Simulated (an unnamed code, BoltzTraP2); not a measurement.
**RbZnBr3 (invented, started as perovskite): deformation potentials from strained cells**

Aim: how do the band edges of RbZnBr3 (invented, started as perovskite) move and split under small strains? The cell was relaxed beforehand at this level; its volume lies 10.7 % under that of the starting entry.

Calculated with the unnamed code; DFT PBEsol, scalar-relativistic, plane waves, PAW.

### 1. The starting structure

Symmetry: Pm-3m, No. 221, cubic system. Conventional cell: a = 5.201 Å, b = 5.201 Å, c = 5.201 Å, α = 90.00°, β = 90.00°, γ = 90.00°. Nearest to Rb lie 12 Br at 3.68 Å. Zn has 6 Br at 2.60 Å nearest. Nearest to Br lie 2 Zn at 2.60 Å and 4 Rb at 3.68 Å. Farther neighbours and most contacts between anions are not listed.

Coordinates:

```cif
data_structure
_symmetry_space_group_name_H-M 'P 1'
_symmetry_Int_Tables_number 1
_cell_length_a 5.2007
_cell_length_b 5.2007
_cell_length_c 5.2007
_cell_angle_alpha 90.000
_cell_angle_beta 90.000
_cell_angle_gamma 90.000
_cell_volume 140.66
loop_
_atom_site_label
_atom_site_type_symbol
_atom_site_fract_x
_atom_site_fract_y
_atom_site_fract_z
_atom_site_occupancy
Rb1 Rb 0.00000 0.00000 0.00000 1
Zn2 Zn 0.50000 0.50000 0.50000 1
Br3 Br 0.50000 0.50000 0.00000 1
Br4 Br 0.50000 0.00000 0.50000 1
Br5 Br 0.00000 0.50000 0.50000 1
```

### 2. Tighter thresholds

The runs that follow take small differences, which need a base closer to rest than an ordinary relaxation gives.

File input.yaml:

```yaml
crystal:
  lattice:
    - [5.2006808633, 0.0, 0.0]
    - [0.0, 5.2006808633, 0.0]
    - [0.0, 0.0, 5.2006808633]
  atoms:
    - { symbol: Rb, position: [0.0, 0.0, 0.0] }
    - { symbol: Zn, position: [0.5, 0.5, 0.5] }
    - { symbol: Br, position: [0.5, 0.5, 0.0] }
    - { symbol: Br, position: [0.5, 0.0, 0.5] }
    - { symbol: Br, position: [0.0, 0.5, 0.5] }
kpoints:
  mp_grid: { grid: [8, 8, 8] }
hamiltonian:
  xc: pbesol
scf:
  occupations: { method: gaussian, width: 0.01 }
output:
  forces: true
  stress: true
  eigenvalues: true
relax:
  adjacent_minimum: "off"
  f_tol: 0.001
  max_steps: 60
  cell: { stress_tol: 0.01 }
```

On the command line:

```
dft run input.yaml --threads 4 --pin off --max-ram 9216MiB --backend cpu --events-out ev --progress --plain --runs-dir out
```

Numbers of over 12 decimals in the logs are rounded to 6 here.

What it wrote:

```text
Engine: dft, x86_64-unknown-linux-gnu
Pseudopotentials: kind: paw
Pseudopotential: Rb, paw, valence charge 9, recommended cutoff 420 eV (normal), Rb.paw
Pseudopotential: Zn, paw, valence charge 12, recommended cutoff 420 eV (normal), Zn.paw
Pseudopotential: Br, paw, valence charge 7, recommended cutoff 420 eV (normal), Br.paw
Functional definition: PBEsol
  exchange = pbesol_x
[...]
F+E_penalty+E_count = -14713.08229240 eV   max|allowed force component| = 1.232e-29 eV/Å   (the final SCF, on the basis selected at the relaxed cell)
  cell:  # Å, volume = 140.5574 Å³
    - [5.199376, 0.0, 0]
    - [0.0, 5.199376, 0]
    - [0, 0, 5.199376]
  atoms:
    - { symbol: Rb, position: [0, 0, 0] }
    - { symbol: Zn, position: [0.5, 0.5, 0.5] }
    - { symbol: Br, position: [0.5, 0.5, 0] }
    - { symbol: Br, position: [0.5, 0, 0.5] }
    - { symbol: Br, position: [0, 0.5, 0.5] }
[key lines of the parts left out:]
SCF converged after 5 iterations
Free energy (F): -14713.082292 eV
Fermi energy:    3.758351 eV
P = ⅓ Tr σ = -0.0070 GPa (-0.070 kbar)
```

Elapsed: 4.7 s, on 4 threads of Intel Xeon Platinum 8488C (Sapphire Rapids), shared host; peak memory 0.57 GiB; 18 s of CPU time.

Little changed from the start: no atom moved by 0.005 Å and no cell edge by 0.1 %.

Numbers from this step:

```yaml
free_energy: -14713.0823 eV
pressure: -0.007037 GPa
energy_per_atom: -2942.6165 eV
volume_per_atom: 28.11 Å³
vbm_k: -0.5, -0.5, -0.5
cbm_k: 0, 0, 0
gap_on_the_ground_state_mesh: 0.1546 eV
direct_gap_on_the_ground_state_mesh: 0.6532 eV
```

### 3. Effective masses

Central differences along 13 directions give the curvature at each extremum. Two step lengths are used, which the caption names.

File input.yaml:

```yaml
crystal:
  lattice:
    - [5.1993760199, 0.0, 0.0]
    - [0.0, 5.1993760199, 0.0]
    - [0.0, 0.0, 5.1993760199]
  atoms:
    - { symbol: Rb, position: [0.0, 0.0, 0.0] }
    - { symbol: Zn, position: [0.5, 0.5, 0.5] }
    - { symbol: Br, position: [0.5, 0.5, 0.0] }
    - { symbol: Br, position: [0.5, 0.0, 0.5] }
    - { symbol: Br, position: [0.0, 0.5, 0.5] }
kpoints:
  mp_grid: { grid: [8, 8, 8] }
hamiltonian:
  xc: pbesol
scf:
  occupations: { method: gaussian, width: 0.01 }
  n_extra_bands: 11
output:
  eigenvalues: true
  eigenstates:
    kpoints:
      - [0.0, 0.0, 0.0]
      - [0.006620051, 0.0, 0.0]
      - [0.0, 0.006620051, 0.0]
      - [0.0, 0.0, 0.006620051]
      - [0.004681083, 0.004681083, 0.0]
      - [0.004681083, -0.004681083, 0.0]
      - [0.004681083, 0.0, 0.004681083]
      - [0.004681083, 0.0, -0.004681083]
      [... 98 more points cut here ...]
checkpoint:
  read: start.run
  write: ck
  compress: false
  write_wavefunctions: false
  write_every: 100000
```

What it wrote:

```text
Warning: checkpoint.read: basis.xc_grid differs: saved 2, current 1 (points along each axis for each point of the dense box; where the key is left out runs that use forces, runs that use the stress, dielectric runs by a finite field, finite-displacement phonons, runs of phonons.displacement_patterns under a GGA or a meta-GGA, phonons by method: dfpt, dielectric runs by the response, runs on support functions, runs on [...]
[...]
--- Band table (eV; the first three rows and the last of 35) ---
  k-point 0: bands = [... 17 lower, 2.7769, 3.1821, 3.1821, 3.1821, 3.8352, 8.2231, 9.4423, 9.4423, ... 7 higher]
  k-point 1: bands = [... 17 lower, 2.7412, 2.7871, 3.1393, 3.1393, 4.3916, 8.4612, 9.5740, 9.6492, ... 7 higher]
  k-point 2: bands = [... 17 lower, 2.6450, 2.6450, 3.0470, 3.0470, 5.3759, 9.0805, 9.9308, 10.2007, ... 7 higher]
  k-point 34: bands = [... 17 lower, 3.4260, 3.6807, 3.6807, 3.6807, 8.7107, 8.7107, 8.7107, 9.3444, ... 7 higher]
[key lines of the parts left out:]
SCF converged after 3 iterations
Free energy (F): -14713.082300 eV
Fermi energy:    3.758332 eV
```

It took 4 s on 4 threads; peak memory 0.59 GiB.

Numbers from this step:

| Quantity | Value |
| --- | --- |
| gap | 0.1545 eV |
| gap on the ground-state mesh | 0.1545 eV |
| least direct gap at the extrema | 0.6532 eV |

Principal masses from central differences at 0.008 and 0.03 1/Å; none where several bands meet, where no mass tensor could be fitted or where the gap at the point is too small for a parabola. Band extrema:

| band | point | k1 | k2 | k3 | valleys in the zone | degeneracy | E - E_VBM (eV) | direct gap there (eV) | m1 (m_e) | m2 (m_e) | m3 (m_e) | DOS mass of one valley (m_e) | conductivity mass (m_e) | non-parabolicity (1/eV) |
| --- | --- | --- | --- | --- | --- | --- | --- | --- | --- | --- | --- | --- | --- | --- |
| conduction | Γ | 0 | 0 | 0 | 1 | 1 | 0.1545 | 0.6532 | 0.0997 | 0.0997 | 0.0997 | 0.0997 | 0.0997 | 1.2 |
| valence | R | -0.5 | -0.5 | -0.5 | 1 | 3 | 0 | 5.03 | - | - | - | - | - | - |

The refined gap is 0.154 eV, within a few meV of the value on the ground-state mesh. The valence top is threefold here, which spin–orbit coupling would split.

### 4. Strained cell: uniform, +0.5 %

Uniform scaling of the cell gives the volume potentials and the stiffness against it.

The cell differs from the one that the last finished run ended in (a 5.199 → 5.225 Å, b 5.199 → 5.225 Å, c 5.199 → 5.225 Å).

File input.yaml:

```yaml
crystal:
  lattice:
    - [5.2253729, 0.0, 0.0]
    - [0.0, 5.2253729, 0.0]
    - [0.0, 0.0, 5.2253729]
  atoms:
    - { symbol: Rb, position: [0.0, 0.0, 0.0] }
    - { symbol: Zn, position: [0.5, 0.5, 0.5] }
    - { symbol: Br, position: [0.5, 0.5, 0.0] }
    - { symbol: Br, position: [0.5, 0.0, 0.5] }
    - { symbol: Br, position: [0.0, 0.5, 0.5] }
kpoints:
  mp_grid: { grid: [6, 6, 6] }
hamiltonian:
  xc: pbesol
scf:
  occupations: { method: gaussian, width: 0.01 }
  n_extra_bands: 9
output:
  forces: true
  stress: true
  eigenvalues: true
  eigenstates: { kpoints: [[0.0, 0.0, 0.0], [0.5, 0.5, 0.5]] }
  write_potential: true
  volumetric_format: npy
```

What it wrote:

```text
[...]
Crystal: 5 atoms, lattice volume = 142.676 Å³
Basis set: ecut = 420 eV, 2801 PW (Γ), exchange–correlation on 72×72×72 points (8 copies of the dense FFT grid, shifted against one another)
Bands: 30, of which v1, the nominal top of the filled ones, is band 21 counted from 1 (20 counted from 0)
Symmetry: 48 space group operations
[...]
k-points: 20 of 216
[...]
k-point 0: bands = [... 17 lower, 2.6431, 3.0318, 3.0318, 3.0318, 3.6468, 8.0488, 9.3147, 9.3147, ... 5 higher]
  k-point 1: bands = [... 17 lower, 2.5822, 2.5822, 2.9628, 2.9628, 4.5040, 8.4520, 9.5397, 9.6669, ... 5 higher]
  k-point 2: bands = [... 17 lower, 2.4377, 2.4377, 2.8478, 2.8478, 5.9161, 9.3916, 10.0576, 10.5064, ... 5 higher]
  k-point 19: bands = [... 17 lower, 3.2527, 3.5230, 3.5230, 3.5230, 8.5394, 8.5394, 8.5394, 9.1913, ... 5 higher]
[key lines of the parts left out:]
SCF converged after 7 iterations
Free energy (F): -14713.078561 eV
Fermi energy:    3.585291 eV
P = ⅓ Tr σ = -0.4914 GPa (-4.914 kbar)
```

Elapsed: 1.4 s, on 4 threads; peak memory 0.53 GiB.

From the run's Fermi level; bands 1 to 21 are filled. Levels at the listed points:

| k1 | k2 | k3 | band 19 (eV) | band 20 (eV) | band 21 (eV) | band 22 (eV) | band 23 (eV) | band 24 (eV) |
| --- | --- | --- | --- | --- | --- | --- | --- | --- |
| 0 | 0 | 0 | -0.5535 | -0.5535 | -0.5535 | 0.0615 | 4.463 | 5.729 |
| 0.5 | 0.5 | 0.5 | -0.0623 | -0.0623 | -0.0623 | 4.954 | 4.954 | 4.954 |

The pressure is -0.49 GPa.

The run ends at a pressure of -0.49 GPa.

### 5. Strained cell: uniform, -0.5 %

The same strain reversed: the difference of the two runs gives the linear term.

The cell differs from the one that the last finished run ended in (a 5.225 → 5.173 Å, b 5.225 → 5.173 Å, c 5.225 → 5.173 Å).

Changes to input.yaml since step 4:

```diff
@@ -2,5 +2,5 @@
   lattice:
-    - [5.2253729, 0.0, 0.0]
-    - [0.0, 5.2253729, 0.0]
-    - [0.0, 0.0, 5.2253729]
+    - [5.1733791398, 0.0, 0.0]
+    - [0.0, 5.1733791398, 0.0]
+    - [0.0, 0.0, 5.1733791398]
   atoms:
```

What it wrote:

```text
[...]
Crystal: 5 atoms, lattice volume = 138.460 Å³
Basis set: ecut = 420 eV, 2721 PW (Γ), exchange–correlation on 72×72×72 points (8 copies of the dense FFT grid, shifted against one another)
Bands: 30, of which v1, the nominal top of the filled ones, is band 21 counted from 1 (20 counted from 0)
Symmetry: 48 space group operations
[...]
k-points: 20 of 216
[...]
k-point 0: bands = [... 17 lower, 2.9139, 3.3361, 3.3361, 3.3361, 4.0263, 8.4024, 9.5723, 9.5723, ... 5 higher]
  k-point 1: bands = [... 17 lower, 2.8500, 2.8500, 3.2622, 3.2622, 4.8830, 8.8229, 9.8079, 9.9401, ... 5 higher]
  k-point 2: bands = [... 17 lower, 2.7022, 2.7022, 3.1365, 3.1365, 6.3299, 9.7871, 10.3581, 10.8159, ... 5 higher]
  k-point 19: bands = [... 17 lower, 3.6034, 3.8424, 3.8424, 3.8424, 8.8850, 8.8850, 8.8850, 9.5008, ... 5 higher]
[key lines of the parts left out:]
SCF converged after 7 iterations
Free energy (F): -14713.078653 eV
Fermi energy:    3.934648 eV
P = ⅓ Tr σ = 0.5142 GPa (5.142 kbar)
```

Run time: 1.4 s. Hardware: 4 threads; peak memory 0.53 GiB; 4.7 s of CPU time.

From the run's Fermi level; bands 1 to 21 are filled. Levels at the listed points:

| k1 | k2 | k3 | band 19 (eV) | band 20 (eV) | band 21 (eV) | band 22 (eV) | band 23 (eV) | band 24 (eV) |
| --- | --- | --- | --- | --- | --- | --- | --- | --- |
| 0 | 0 | 0 | -0.5985 | -0.5985 | -0.5985 | 0.0916 | 4.468 | 5.638 |
| 0.5 | 0.5 | 0.5 | -0.0922 | -0.0922 | -0.0922 | 4.95 | 4.95 | 4.95 |

The pressure is 0.51 GPa.

The run ends at a pressure of 0.51 GPa.

### 6. Strained cell: along z, +0.5 %

A stretch along z lowers the symmetry: it can split degenerate edges and shift valleys on the z axis against those on x and y.

The cell differs from the one that the last finished run ended in (a 5.173 → 5.199 Å, b 5.173 → 5.199 Å, c 5.173 → 5.225 Å).

Changes to input.yaml since step 5:

```diff
@@ -2,5 +2,5 @@
   lattice:
-    - [5.1733791398, 0.0, 0.0]
-    - [0.0, 5.1733791398, 0.0]
-    - [0.0, 0.0, 5.1733791398]
+    - [5.1993760199, 0.0, 0.0]
+    - [0.0, 5.1993760199, 0.0]
+    - [0.0, 0.0, 5.2253729]
   atoms:
```

What it wrote:

```text
[...]
Crystal: 5 atoms, lattice volume = 141.260 Å³
Basis set: ecut = 420 eV, 2777 PW (Γ), exchange–correlation on 72×72×72 points (8 copies of the dense FFT grid, shifted against one another)
Bands: 30, of which v1, the nominal top of the filled ones, is band 21 counted from 1 (20 counted from 0)
Symmetry: 16 space group operations
[...]
k-points: 40 of 216
[...]
k-point 0: bands = [... 17 lower, 2.7345, 3.1295, 3.1295, 3.1363, 3.7718, 8.1646, 9.3919, 9.4074, ... 5 higher]
  k-point 1: bands = [... 17 lower, 2.6740, 2.6740, 3.0606, 3.0606, 4.6239, 8.5708, 9.6322, 9.7446, ... 5 higher]
  k-point 2: bands = [... 17 lower, 2.5324, 2.5324, 2.9445, 2.9445, 6.0291, 9.5135, 10.1509, 10.5852, ... 5 higher]
  k-point 39: bands = [... 17 lower, 3.3759, 3.6240, 3.6240, 3.6357, 8.6213, 8.6690, 8.6690, 9.2932, ... 5 higher]
[key lines of the parts left out:]
SCF converged after 7 iterations
Free energy (F): -14713.081303 eV
Fermi energy:    3.703758 eV
P = ⅓ Tr σ = -0.1722 GPa (-1.722 kbar)
```

Run time: 2.4 s. Hardware: 4 threads; peak memory 0.56 GiB.

From the run's Fermi level; bands 1 to 21 are filled. Levels at the listed points:

| k1 | k2 | k3 | band 19 (eV) | band 20 (eV) | band 21 (eV) | band 22 (eV) | band 23 (eV) | band 24 (eV) |
| --- | --- | --- | --- | --- | --- | --- | --- | --- |
| 0 | 0 | 0 | -0.5742 | -0.5742 | -0.5674 | 0.0681 | 4.461 | 5.688 |
| 0.5 | 0.5 | 0.5 | -0.0797 | -0.0797 | -0.0681 | 4.918 | 4.965 | 4.965 |

The run ends at a pressure of -0.17 GPa.

### 7. Strained cell: along z, -0.5 %

The same strain reversed: the difference of the two runs gives the linear term.

The cell differs from the one that the last finished run ended in (c 5.225 → 5.173 Å).

Changes to input.yaml since step 6:

```diff
@@ -4,3 +4,3 @@
     - [0.0, 5.1993760199, 0.0]
-    - [0.0, 0.0, 5.2253729]
+    - [0.0, 0.0, 5.1733791398]
   atoms:
```

What it wrote:

```text
[...]
Crystal: 5 atoms, lattice volume = 139.855 Å³
Basis set: ecut = 420 eV, 2761 PW (Γ), exchange–correlation on 72×72×72 points (8 copies of the dense FFT grid, shifted against one another)
Bands: 30, of which v1, the nominal top of the filled ones, is band 21 counted from 1 (20 counted from 0)
Symmetry: 16 space group operations
[...]
k-points: 40 of 216
[...]
k-point 0: bands = [... 17 lower, 2.8271, 3.2286, 3.2355, 3.2355, 3.8983, 8.2824, 9.4776, 9.4933, ... 5 higher]
  k-point 1: bands = [... 17 lower, 2.7559, 2.7559, 3.1617, 3.1617, 4.7605, 8.6996, 9.7134, 9.8606, ... 5 higher]
  k-point 2: bands = [... 17 lower, 2.6050, 2.6050, 3.0370, 3.0370, 6.2146, 9.6608, 10.2630, 10.7351, ... 5 higher]
  k-point 39: bands = [... 17 lower, 3.4931, 3.7265, 3.7383, 3.7383, 8.7519, 8.7519, 8.8007, 9.3963, ... 5 higher]
[key lines of the parts left out:]
SCF converged after 7 iterations
Free energy (F): -14713.081358 eV
Fermi energy:    3.818542 eV
P = ⅓ Tr σ = 0.1628 GPa (1.628 kbar)
```

Elapsed: 2.4 s, on 4 threads; peak memory 0.57 GiB; 8.3 s of CPU time.

From the run's Fermi level; bands 1 to 21 are filled. Levels at the listed points:

| k1 | k2 | k3 | band 19 (eV) | band 20 (eV) | band 21 (eV) | band 22 (eV) | band 23 (eV) | band 24 (eV) |
| --- | --- | --- | --- | --- | --- | --- | --- | --- |
| 0 | 0 | 0 | -0.5899 | -0.583 | -0.583 | 0.0798 | 4.464 | 5.659 |
| 0.5 | 0.5 | 0.5 | -0.092 | -0.0802 | -0.0802 | 4.933 | 4.933 | 4.982 |

The run ends at a pressure of 0.16 GPa.

(Continued in part 2 of 2.)

[Launcher and loader lines and one remark on files are left out of these logs.]

[Logs are printed without paths, hosts, clocks, repeated set-up lines and the standing remarks that a program may print on its own settings, such as how far it seeks lower states.]

[Hosts, paths, dates, database ids (printed as entryN), source tags and the programs' standing remarks are cut or masked in the printed files.]
